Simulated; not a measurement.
# Simulated STM of CO2 on Ag(100), top site, part 3 of 3

Aim: Tersoff-Hamann images and vacuum spectra of CO2 on Ag(100), top site.

Plane-wave DFT, PBE-D3(BJ), built-in PAW (the session's first sound run).

So far. Step 2 (Relaxing the slab): The work function of the upper face is 4.28 eV.

## 3. Images and spectra (continued)

Level of this step: plane-wave DFT, PBE-D3(BJ), built-in PAW; Tersoff-Hamann images.

Band density in the cb plane at fractional x = 0.000, with atoms of Ag and C and O within 0.2 Å of it.

Values in units of 1e-2 Å⁻³, 12 rows by 16 columns, each cell a mean:
```
0.7 2.8 6.6 1.7 1.4 1.9 6.4 2.6 0.4 0.2 0.2 0.0 0.0 0.0 0.0 0.0
0.5 2.2 2.5 1.7 1.8 1.8 2.6 1.9 0.3 1.0 0.2 0.0 0.0 0.0 0.0 0.0
0.6 2.3 2.6 1.7 1.7 1.7 2.7 2.0 0.3 0.1 0.0 0.0 0.0 0.0 0.0 0.0
0.7 3.0 9.6 1.8 1.3 2.2 9.5 2.8 0.5 0.0 0.0 0.0 0.0 0.0 0.0 0.0
0.7 2.8 6.6 1.7 1.4 1.9 6.6 2.6 0.5 0.0 0.0 0.0 0.0 0.0 0.0 0.0
0.5 2.2 2.5 1.7 1.7 1.8 2.6 2.0 0.4 0.0 0.0 0.0 0.0 0.0 0.0 0.0
0.6 2.3 2.6 1.7 1.6 1.7 2.7 2.1 0.4 0.0 0.0 0.0 0.0 0.0 0.0 0.0
0.7 3.0 9.5 1.8 1.3 2.2 9.4 2.8 0.5 0.0 0.0 0.0 0.0 0.0 0.0 0.0
0.7 2.8 6.7 1.7 1.4 1.9 6.7 2.6 0.4 0.0 0.0 0.0 0.0 0.0 0.0 0.0
0.5 2.2 2.5 1.7 1.8 1.8 2.5 1.9 0.3 0.2 0.1 0.0 0.0 0.0 0.0 0.0
0.6 2.3 2.6 1.7 1.7 1.7 2.8 2.1 0.3 1.0 0.2 0.0 0.0 0.0 0.0 0.0
0.7 3.1 9.6 1.8 1.3 2.2 9.2 2.8 0.5 0.1 0.2 0.0 0.0 0.0 0.0 0.0
```
Columns run along c (16.0 Å, from fractional 0.26 to 0.93 of the cell), rows up along b (8.7 Å). Atoms in or near the plane, at fractional coordinates: Ag at (0.35, 0.00), Ag at (0.35, 0.33), Ag at (0.35, 0.67), Ag at (0.52, 0.00), Ag at (0.52, 0.33), Ag at (0.52, 0.67), C at (0.66, 0.00), O at (0.66, 0.13), O at (0.66, 0.87).

By hand: a state at energy E under a flat barrier decays with κ = 0.512 √(barrier in eV) Å⁻¹. For the window at +0.3 V the mean barrier is 4.28 − (+0.15) = 4.13 eV, so κ = 1.04 Å⁻¹ for states at the zone centre; the fit gives 1.12 Å⁻¹. It is larger, as for states with momentum along the surface, which decay faster.

Over the biases and setpoints the corrugation runs from 1.3 to 1.4 Å.

## 4. A changed input

A run with a changed input: it repeats the earlier run that gave the images with kpoints.mp_grid.grid from [8, 8, 1] to [2, 2, 1]; its output block differs too.

The input, input.yaml:

```yaml
crystal:
  lattice:
    - [8.6762002052, 0.0, 0.0]
    - [0.0, 8.6762002052, 0.0]
    - [0.0, 0.0, 23.99]
  atoms:
    - { symbol: Ag, position: [0.0, 0.0, 0.3543142976] }
    - { symbol: Ag, position: [0.0, 0.33333333, 0.3543142976] }
    - { symbol: Ag, position: [0.0, 0.66666667, 0.3543142976] }
    - { symbol: Ag, position: [0.33333333, 0.0, 0.3543142976] }
    - { symbol: Ag, position: [0.33333333, 0.33333333, 0.3543142976] }
    - { symbol: Ag, position: [0.33333333, 0.66666667, 0.3543142976] }
    - { symbol: Ag, position: [0.66666667, 0.0, 0.3543142976] }
    - { symbol: Ag, position: [0.66666667, 0.33333333, 0.3543142976] }
    - { symbol: Ag, position: [0.66666667, 0.66666667, 0.3543142976] }
    - { symbol: Ag, position: [0.1670411096, 0.1670911887, 0.4390723656] }
    - { symbol: Ag, position: [0.1666015862, 0.5, 0.4394066657] }
    - { symbol: Ag, position: [0.1670411096, 0.8329088113, 0.4390723656] }
    - { symbol: Ag, position: [0.5, 0.1666527533, 0.439291771] }
    - { symbol: Ag, position: [0.5, 0.5, 0.4393156474] }
    - { symbol: Ag, position: [0.5, 0.8333472467, 0.439291771] }
    - { symbol: Ag, position: [0.8329588904, 0.1670911887, 0.4390723656] }
    - { symbol: Ag, position: [0.8333984138, 0.5, 0.4394066657] }
    - { symbol: Ag, position: [0.8329588904, 0.8329088113, 0.4390723656] }
    - { symbol: Ag, position: [0.0, 0.0, 0.5226829553] }
    - { symbol: Ag, position: [0.0, 0.3331035078, 0.5243333962] }
    - { symbol: Ag, position: [0.0, 0.6668964922, 0.5243333962] }
    - { symbol: Ag, position: [0.3331175995, 0.0, 0.5242130227] }
    - { symbol: Ag, position: [0.3333664917, 0.3332272328, 0.524279841] }
    - { symbol: Ag, position: [0.3333664917, 0.6667727672, 0.524279841] }
    - { symbol: Ag, position: [0.6668824005, 0.0, 0.5242130227] }
    - { symbol: Ag, position: [0.6666335083, 0.3332272328, 0.524279841] }
    - { symbol: Ag, position: [0.6666335083, 0.6667727672, 0.524279841] }
    - { symbol: C, position: [0.0, 0.0, 0.6622958828] }
    - { symbol: O, position: [0.0, 0.1349952743, 0.662448145] }
    - { symbol: O, position: [1.0, 0.8650047257, 0.662448145] }
kpoints:
  mp_grid: { grid: [2, 2, 1] }
hamiltonian:
  xc: pbe
  dispersion: d3bj
scf:
  occupations: { method: fermi_dirac, width: 0.05 }
  convergence: { dr2_threshold: 1.0e-09 }
  n_extra_bands: 54
efield:
  axis: 3
  dipole_correction: true
  ramp_position: 0.97
  ramp_width: 0.06
output:
  band_densities: [{ e_range: [-1.0, 0] }, { e_range: [0, 1.0] }]
  write_potential: true
  write_density: true
  volumetric_format: npy
```

Command:

```
dft run input.yaml --threads 4 --pin off --max-ram 12288MiB --backend cpu --events-out ev --progress --plain --runs-dir out
```

Numbers of over 12 decimals in the logs are rounded to 6 here.

What it wrote:

```text
[...]
Crystal: 30 atoms, lattice volume = 1805.882 Å³
Basis set: ecut = 420 eV, 35321 PW (Γ)
Bands: 319, of which v1, the nominal top of the filled ones, is band 265 counted from 1 (264 counted from 0)
Symmetry: 4 space group operations
[...]
k-points: 4
[...]
SCF iter   1: F=—  HF=-206332.044820 eV  |F-HF|=—  |Δ(HF+E_count)|=         —  Δρ=2.09e-3  dr2=4.00e-1  ethr=1.77e-3  p=-0.130 e·Å  D=-1.30e-2 V/Å  ΔV_dip=0.31 eV  dr2_dipole=1.68e-2  V_vac-E_F(+/−)=4.52/4.20 eV  ⟨swp⟩=7.2  Hψ=5272  notcnv=0  defer=104
[...]
SCF iter  13: F=-206332.008373 eV  HF=-206332.008373 eV  |F-HF|=0.00e0  |Δ(HF+E_count)|=  4.95e-10  Δρ=1.03e-7  dr2=2.40e-10  ethr=1.00e-12  p=0.015 e·Å  D=1.51e-3 V/Å  ΔV_dip=-0.04 eV  dr2_dipole=2.67e-11  V_vac-E_F(+/−)=4.38/4.42 eV  ⟨swp⟩=26.2  Hψ=3066  notcnv=0
the search or the solves at the SCF's close may have found levels that the self-consistency loop had missed (the run counts none). By its estimate they hold under 1e-12 electrons; where the run keeps them, the occupations were computed again with them
SCF 1 converged in 13 iterations: F = -206332.008373 eV  dr2 = 2.40e-10
[...]
SCF converged after 13 iterations
Free energy (F): -206332.008373 eV
[...]
Internal energy: -206331.929130 eV  (E = F + TS)
E sigma→0 (E₀):  -206331.968752 eV
Entropy (-TS):   -0.079244 eV (-2.641 meV/atom)
Fermi energy:    1.360872 eV
Dipole field:    D = 0.001510 V/Å  (p = 0.015070 e·Å, saw-weighted, corrected)
Work function:   Φ+ = 4.3797 eV   Φ− = 4.4159 eV
[...]
--- Band table (eV) ---
  k-point 0: bands = [... 261 lower, 0.1377, 0.1400, 0.1430, 0.1446, 0.6443, 2.3171, 2.3213, 2.3234, ... 50 higher]
  k-point 1: bands = [... 261 lower, 0.6081, 0.6136, 0.8867, 1.2407, 1.2870, 1.3146, 1.6768, 2.9045, ... 50 higher]
  k-point 2: bands = [... 261 lower, 0.6055, 0.6185, 0.8867, 1.2379, 1.2915, 1.3087, 1.6715, 2.9076, ... 50 higher]
  k-point 3: bands = [... 261 lower, 1.5520, 1.5553, 1.7648, 1.7713, 1.7730, 1.7742, 1.9164, 1.9178, ... 50 higher]
--- Band densities, each state counted as filled ---
  window                                       electrons  max residual (eV)  cut levels
  e_range: [-1, 0]                              8.500000             2.0e-6           0
  e_range: [0, 1]                               9.000000             5.7e-5           0
```

Run time: 59 s. Hardware: 4 threads of Intel Xeon Platinum 8488C (Sapphire Rapids), shared host; peak memory 8.5 GiB; 3.1 min of CPU time.

```csv
quantity,this run,earlier run,difference
"work function, upper face (eV)",4.380,4.281,0.098
"work function, lower face (eV)",4.416,4.316,0.10
dipole along the normal (e·Å),0.01507,0.01421,8.6e-4
decay constant at -1 V (Å⁻¹),1.152,1.144,0.0078
"corrugation at -1 V, setpoint from 3.5 Å (Å)",1.276,1.281,-0.0049
decay constant at +1 V (Å⁻¹),1.101,1.094,0.0075
"corrugation at +1 V, setpoint from 3.5 Å (Å)",1.431,1.409,0.022
```

What moves beyond 0.01 in its unit (for the dipole 0.5 % and 5e-5 e·Å, for corrugations under 0.1 Å a tenth of their size): dipole along the normal (+0.000864 e·Å), work function, lower face (+0.1 eV), work function, upper face (+0.0983 eV) and corrugation at +1 V, setpoint from 3.5 Å (+0.0215 Å).

The change shows in the results, which are not taken further.

## 5. The same run with other settings

An input spoilt on purpose, to show how the run answers: it repeats the earlier run that gave the images with crystal.lattice to [[16.39564198, 0.0, 0.0], [0.0, 16.39564198, 0.0], [0.0, 0.0, 45.33452914]], and scf.max_iter set to 50; its output block differs too.

The cell differs from the one that the last finished run ended in (a 8.676 → 16.396 Å, b 8.676 → 16.396 Å, c 23.990 → 45.335 Å).

input.yaml: that of step 4 with these lines changed.

```diff
@@ -2,5 +2,5 @@
   lattice:
-    - [8.6762002052, 0.0, 0.0]
-    - [0.0, 8.6762002052, 0.0]
-    - [0.0, 0.0, 23.99]
+    - [16.39564198, 0.0, 0.0]
+    - [0.0, 16.39564198, 0.0]
+    - [0.0, 0.0, 45.33452914]
   atoms:
@@ -37,3 +37,3 @@
 kpoints:
-  mp_grid: { grid: [2, 2, 1] }
+  mp_grid: { grid: [8, 8, 1] }
 hamiltonian:
@@ -45,2 +45,3 @@
   n_extra_bands: 54
+  max_iter: 50
 efield:
```

What it wrote:

```text
scf.n_extra_bands = 54 over 265 filled bands (N_el = 529.0): the run solves 319 bands
Engine: dft, x86_64-unknown-linux-gnu
Pseudopotentials: kind: paw
Pseudopotential: Ag, paw, valence charge 19, recommended cutoff 420 eV (normal), Ag.paw
Pseudopotential: C, paw, valence charge 4, recommended cutoff 420 eV (normal), C.paw
Pseudopotential: O, paw, valence charge 6, recommended cutoff 420 eV (normal), O.paw
Functional definition: PBE
  parameter kappa = 0.804
  parameter beta = 0.066725
  exchange = pbe_x(kappa = kappa, mu = beta*pi^2/3)
  correlation = pbe_c(beta = beta)
name one with --spill-dir DIR, on a local disk that has 28.31 GiB free on top of a fifth of its size, which is kept free (a 1 TiB disk: 233.11 GiB free)
with nothing else changed it takes a maximum of at least 31.48 GiB, with nothing to spare, and 34.63 GiB leaves up to a tenth: --max-ram 34.63GiB where that set the maximum, else more of the term that did, and with no share typed, where 34.63 GiB is over 0.88 of the host's memory or its container's limit, a share of 0.88 or more that holds the maximum too (--max-ram-frac F), where one does; The budget is ten eleventh [...]
```

Run time: 3.4 s. Hardware: 4 threads; peak memory 1.2 GiB.

The program refused the input before any cycle.

The fault put into the input: a lattice typed in bohr.

## 6. Outcome

| Quantity | Value |
| --- | --- |
| work function | 4.28 eV |
| filled states, sample bias -0.3 V, setpoint the mean density at 3.5 Å | corrugation 1.3 Å, highest over C |
| filled states, sample bias -1 V, setpoint the mean density at 3.5 Å | corrugation 1.3 Å, highest over C |
| filled states, sample bias -2 V, setpoint the mean density at 3.5 Å | corrugation 1.3 Å, highest over C |
| empty states, sample bias +0.3 V, setpoint the mean density at 3.5 Å | corrugation 1.3 Å, highest over C |
| empty states, sample bias +1 V, setpoint the mean density at 3.5 Å | corrugation 1.4 Å, highest over C |
| empty states, sample bias +2 V, setpoint the mean density at 3.5 Å | corrugation 1.4 Å, highest over C |

What this shows: The bright spots lie over C in the filled states and over C in the empty states, with corrugations from 1.3 to 1.4 Å. Between 3 and 5 Å the density falls as exp(−2κz) with κ from 0.90 to 1.16 Å⁻¹, so the current drops by a factor of 6.1 to 10 per ångström. The Tersoff-Hamann model takes an s-wave tip and leaves out forces between tip and sample. The in-plane cell was held at the value typed in, not relaxed. Spin-orbit coupling is left out, which matters for the bands of elements this heavy.

[Logs are printed without paths, hosts, clocks, repeated set-up lines and the standing remarks that a program may print on its own settings, such as how far it seeks lower states.]

[Hosts, paths, dates, database ids (printed as entryN), source tags and the programs' standing remarks are cut or masked in the printed files.]
